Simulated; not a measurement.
## From PBE to G0W0: GaAs (honeycomb monolayer)

Wanted: the fundamental gap of GaAs (honeycomb monolayer) with a many-body correction, and what it costs.

Calculated with an electronic-structure code; PBE, then G0W0 on it, plane waves, PAW.

Report form: the programs' logs are mostly left out.

### 1. The starting structure

The cell holds 2 atoms: 1 Ga and 1 As. Cell: a = 4.043 Å, b = 4.043 Å, c = 24.400 Å, α = 90.0°, β = 90.0°, γ = 120.0°. Vacuum lies along c.

The structure was relaxed with PBE. The runs that relaxed it are not among those shown. The Coulomb interaction is cut off across the vacuum.

### 2. The PBE band structure

Levels along a band path, at the cheap level, show where the edges lie and whether the meshes to come will hold them.

This step: DFT, PBE, plane waves, PAW; PAW set soft_1.

File input.yaml:

```yaml
crystal:
  lattice:
    - [4.0434596899, 0.0, 0.0]
    - [-2.021729845, 3.5017388106, 0.0]
    - [0.0, 0.0, 24.4]
  atoms:
    - { symbol: Ga, position: [0.3333333333, 0.6666666667, 0.4880720305] }
    - { symbol: As, position: [0.6666666667, 0.3333333333, 0.5119279695] }
  periodic: [true, true, false]
kpoints:
  mp_grid: { grid: [6, 6, 1] }
  band_path:
    path:
      - [0, 0, 0]
      - [0.5, 0, 0]
      - [0.3333333333333, 0.3333333333333, 0]
      - [0, 0, 0]
    npoints: 10
hamiltonian:
  xc: pbe
  pseudopotentials: { kind: paw, paw: { folder: soft_1 } }
scf:
  occupations: { method: fermi_dirac, width: 0.02 }
  n_extra_bands: 4
output:
  eigenvalues: true
  write_density: true
  write_potential: true
  elf: true
  volumetric_format: npy
```

On the command line:

```bash
$ dft run input.yaml --threads 4 --pin off --max-ram 17510MiB --backend cpu --events-out ev --progress --plain --runs-dir out
```

It took 3.4 s on 4 threads of Arm Neoverse V1, shared host; peak memory 0.55 GiB; 13 s of CPU time.

This step gave:

- filled bands: 14
- gap: 1.123 eV
- valence top at: K
- conduction bottom at: Γ
- least direct gap: 1.242 eV
- cell height: 24.4 Å
- thickness between outer atoms: 0.5821 Å
- ionisation potential (top face): 5.556 eV
- electron affinity (top face): 4.433 eV

The gap is indirect, with the least direct gap 0.12 eV higher.

The electronic bands at the labelled points (eV, zero at the top of the highest nominally filled band):

```csv
point,band 11,band 12,band 13,band 14,band 15,band 16,band 17,band 18
Γ,-11.09,-2.48,-0.12,-0.12,1.12,3.40,4.96,5.02
halfway,-10.54,-3.89,-1.41,-0.93,2.53,3.51,5.24,5.70
M,-9.69,-5.88,-1.51,-0.50,1.76,2.70,6.35,7.13
halfway,-9.57,-5.86,-2.48,-0.25,1.90,4.13,6.09,6.98
K,-9.43,-5.91,-3.12,0.00,1.82,5.45,6.48,7.15
halfway,-10.37,-4.26,-1.56,-1.22,2.95,4.26,4.78,5.75
Γ,-11.09,-2.48,-0.12,-0.12,1.12,3.40,4.96,5.02
```

Valence density in the ca plane at fractional y = 0.333, with atoms of As within 0.2 Å of it. It is the smooth field of the valence electrons, not physical close to the nuclei.

Ten steps, logarithmic in the rise over the least value, from '0' (0 e/Å³) to '9' (35 e/Å³), each cell a mean:
```
00000000000000000000011110000000000000000000
00000000000000000000113321000000000000000000
00000000000000000000137862100000000000000000
00000000000000000000148972100000000000000000
00000000000000000000136752100000000000000000
00000000000000000000112321000000000000000000
00000000000000000000011110000000000000000000
00000000000000000000011000000000000000000000
00000000000000000000000000000000000000000000
00000000000000000000000000000000000000000000
00000000000000000000011100000000000000000000
```
Columns run along c (16.0 Å, from fractional 0.17 to 0.83 of the cell), rows up along a (4.0 Å). Atoms in or near the plane, at fractional coordinates: As at (0.51, 0.67).

Electrostatic potential energy in the ca plane at fractional y = 0.333, with atoms of As within 0.2 Å of it. With pseudopotentials it is smooth inside the atoms' cores, unlike the true potential.

Values in eV, 6 rows by 16 columns, each cell a mean:
```
  0   0   0   0   0   0  -1  -5 -12  -4   0   0   0   0   0   0
  0   0   0   0   0   0   0  -9  -4  -9   0   0   0   0   0   0
  0   0   0   0   0   0   0  -9  -8  -8   0   0   0   0   0   0
  0   0   0   0   0   0  -1  -4  -9  -3   0   0   0   0   0   0
  0   0   0   0   0   0  -1  -5  -4  -1   0   0   0   0   0   0
  0   0   0   0   0   0  -1  -4  -4  -1   0   0   0   0   0   0
```
Columns run along c (16.0 Å, from fractional 0.17 to 0.83 of the cell; values clipped at the 3rd and 97th percentile), rows up along a (4.0 Å). Atoms in or near the plane, at fractional coordinates: As at (0.51, 0.67).

### 3. One-shot GW

G0W0 replaces the xc potential by the self-energy, built once from these orbitals. Only a window of levels is corrected, while the sums run over the empty bands that the input names. This step takes PAW set soft_1 files.

This step: G0W0 on PBE, plane waves, PAW; PAW set soft_1.

input.yaml, the sections that differ from step 2:

```yaml
kpoints:
  mp_grid: { grid: [6, 6, 1] }
scf:
  occupations: { method: fixed }
  convergence: { dr2_threshold: 1.0e-10 }
gw:
  n_empty_bands: 669
  ecut_chi: 90.0
  qp_bands: [v2, c2]
  qp_kpoints: band_edges
  screening: { model: contour_deformation }
# crystal, hamiltonian: as in step 2
# output: removed
```

The job ended after 9.1 min (4 threads; peak memory 8 GiB; 35 min of CPU time).

Numbers from this step:

| Quantity | Value |
| --- | --- |
| bands summed | 683 |
| plane waves in the screening matrix | 679 |
| q-points in the mesh | 36 |
| G0W0 gap on the mesh | 2.132 eV |
| k of the valence top | 0.3333, 0.3333, 0 |
| k of the conduction bottom | 0, 0, 0 |
| starting gap on the mesh | 1.123 eV |
| Z at the valence top | 0.6613 |
| Z at the conduction bottom | 0.6960 |
| least direct G0W0 gap on the computed points | 2.258 eV |

The gap on the mesh goes from 1.12 eV to 2.13 eV, a correction of +1.01 eV. Between the two edge states, bare exchange in place of the xc potential would open the gap by 5.42 eV, and correlation takes back 4.41 eV.

Limits: finite bands, cutoff and mesh; coarse mesh for a sheet; no spin-orbit coupling. v1 is the top filled band, c1 the lowest empty one. The levels before and after the correction (eV, zero at the valence-band top of each column):

```csv
,conduction bottom,valence top
Kohn-Sham,1.12,0.00
G0W0,2.13,0.00
```

```csv
,level,occupation,energy (eV)
Kohn-Sham,Γ v2-v1,2,-0.119
Kohn-Sham,Γ c1,0,1.123
Kohn-Sham,Γ c2,0,3.403
Kohn-Sham,(0.333 0.333 0) v2,2,-3.121
Kohn-Sham,(0.333 0.333 0) v1,2,0.000
Kohn-Sham,(0.333 0.333 0) c1,0,1.818
Kohn-Sham,(0.333 0.333 0) c2,0,5.447
G0W0,Γ v2-v1,2,-0.126
G0W0,Γ c1,0,2.132
G0W0,Γ c2,0,4.075
G0W0,(0.333 0.333 0) v2,2,-3.105
G0W0,(0.333 0.333 0) v1,2,0.000
G0W0,(0.333 0.333 0) c1,0,2.597
G0W0,(0.333 0.333 0) c2,0,6.076
```

The parts of the quasiparticle energy at the two band edges (eV; QP = start + Σx + Σc − Vxc):

```csv
run,edge,start,Σx,Σc,Vxc,Z,QP
G0W0,valence top,-5.18,-14.11,1.19,-12.37,0.66,-5.74
G0W0,conduction bottom,-4.06,-10.42,-3.22,-14.10,0.70,-3.61
```

### 4. Spin-orbit coupling

The many-body steps leave out spin-orbit coupling, so its effect is taken from a two-component run, with twice the bands.

This step: DFT, PBE with spin-orbit coupling, plane waves, PAW; PAW set soft_1.

File input.yaml:

```yaml
crystal:
  lattice:
    - [4.0434596899, 0.0, 0.0]
    - [-2.021729845, 3.5017388106, 0.0]
    - [0.0, 0.0, 24.4]
  atoms:
    - { symbol: Ga, position: [0.3333333333, 0.6666666667, 0.4880720305] }
    - { symbol: As, position: [0.6666666667, 0.3333333333, 0.5119279695] }
  periodic: [true, true, false]
kpoints:
  mp_grid: { grid: [6, 6, 1] }
  band_path:
    path:
      - [0, 0, 0]
      - [0.5, 0, 0]
      - [0.3333333333333, 0.3333333333333, 0]
      - [0, 0, 0]
    npoints: 10
hamiltonian:
  xc: pbe
  pseudopotentials: { kind: paw_fr, paw: { folder: soft_1 } }
scf:
  occupations: { method: fermi_dirac, width: 0.02 }
  n_extra_bands: 8
magnetization:
  noncollinear: true
  spin_orbit: true
output:
  eigenvalues: true
```

Run time: 19 s. Hardware: 4 threads; peak memory 1.3 GiB; 75 s of CPU time.

This step gave:

* filled bands: 28
* gap: 1.119 eV
* valence top at: K
* conduction bottom at: Γ
* least direct gap: 1.139 eV
* cell height: 24.4 Å
* thickness between outer atoms: 0.5821 Å
* ionisation potential (top face): 5.549 eV
* electron affinity (top face): 4.430 eV

The gap is that of PBE.

With spin-orbit coupling the PBE gap goes from 1.123 eV to 1.119 eV, a change of −0.004 eV, read at the same corners and edge points and on the mesh. Added to the G0W0 gap, 2.132 eV, it gives 2.128 eV.

### 5. Summary of results

```json
{
  "PBE gap": "1.12 eV, indirect",
  "G0W0 gap on the mesh": "2.13 eV, from k = (0.333, 0.333, 0.000) to k = Γ",
  "with the spin-orbit change": "2.13 eV",
  "GW settings": "6×6×1 mesh, 669 empty bands, screening to 90 eV, PAW set soft_1 files",
  "known limits": "not at the basis limit; coarse mesh for a sheet"
}
```

G0W0 changes the gap by +1.01 eV, from 1.12 eV to 2.13 eV on the mesh: the valence edge shifts by −0.56 eV and the conduction edge by +0.45 eV on the run's own scale; in a sheet such absolute shifts are far from their band limit. Z is 0.66 and 0.70 at the edges. The GW step took 9.1 min, about 161 times the 3.4 s of the PBE step. Bands and cutoff are finite, so the gap is not at the basis limit. The miss can reach some tenths of an eV and take either sign; the mesh is an error of its own. The mesh in the plane is coarse for a sheet; gap and any exciton binding can still move on denser ones.

[Paths, hosts, dates, memory and timing lines, banners, echoed tables and standing remarks are left out of the program output.]

[Logs are printed without paths, hosts, clocks, repeated set-up lines and the standing remarks that a program may print on its own settings, such as how far it seeks lower states.]

[Runs of the session that timed out or met a known fault of the program may be left out.]

[Cells called generated may have been cut or substituted from an entry of the Crystallography Open Database or the Materials Project.]

[Hosts, paths, dates, database ids (printed as entryN), source tags and the programs' standing remarks are cut or masked in the printed files.]
